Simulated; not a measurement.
# Calculated records

1T-PbBrI bilayer (like faces together) in a perpendicular field. The cell holds 6 atoms: 2 I, 2 Pb and 2 Br. Its edges and angles: a = 4.485 Å, b = 4.485 Å, c = 27.986 Å, α = 90.0°, β = 90.0°, γ = 120.0°. Regions: layer 1: 1T-PbBrI, 3 atoms (1 I, 1 Pb and 1 Br); layer 2: 1T-PbBrI, 3 atoms (1 I, 1 Pb and 1 Br). Vacuum lies along c. The calculation used plane-wave DFT, PBE-D4, built-in PAW (set soft_1); PAW set soft_1 (and 1 further level or step), with cutoff 420 eV, 12×12×1 k-mesh, smearing width 0.02585 eV, 2 layers, stack 1T-PbBrI bilayer (like faces together), PAW set soft 1 in one of its runs. The gap without field is 2.67 eV. The ionisation energy, upper face is 6.53 eV, the electron affinity, upper face is 3.86 eV and the step between the vacuum levels is 0.0457 eV. The equivalent conductor thickness, atoms held is 10.4 Å. It took 8 runs, 6 min in all on 4 threads of Arm Neoverse V1, shared host (the runs of this entry). The induced dipole equals that of a perfect conductor 10.37 Å thick, while the outer atoms lie 9.99 Å apart; an out-of-plane ε follows only once a thickness t is chosen, by 1 − 1/ε = 10.37 Å / t. The two faces differ: the vacuum level above lies 0.05 eV higher than the one below. The program's warnings: xc potential rough in thin density. Semilocal functionals give gaps that are too small, and excitons are not included. Spin-orbit coupling is left out, which matters for the bands of elements this heavy.

[Hosts, paths, dates, database ids (printed as entryN), source tags and the programs' standing remarks are cut or masked in the printed files.]

[Maps of the electrostatic potential energy from the program leave out the sawtooth potential of an applied field or a dipole correction, so their vacuum need not be flat; planar profiles and work functions include it.]
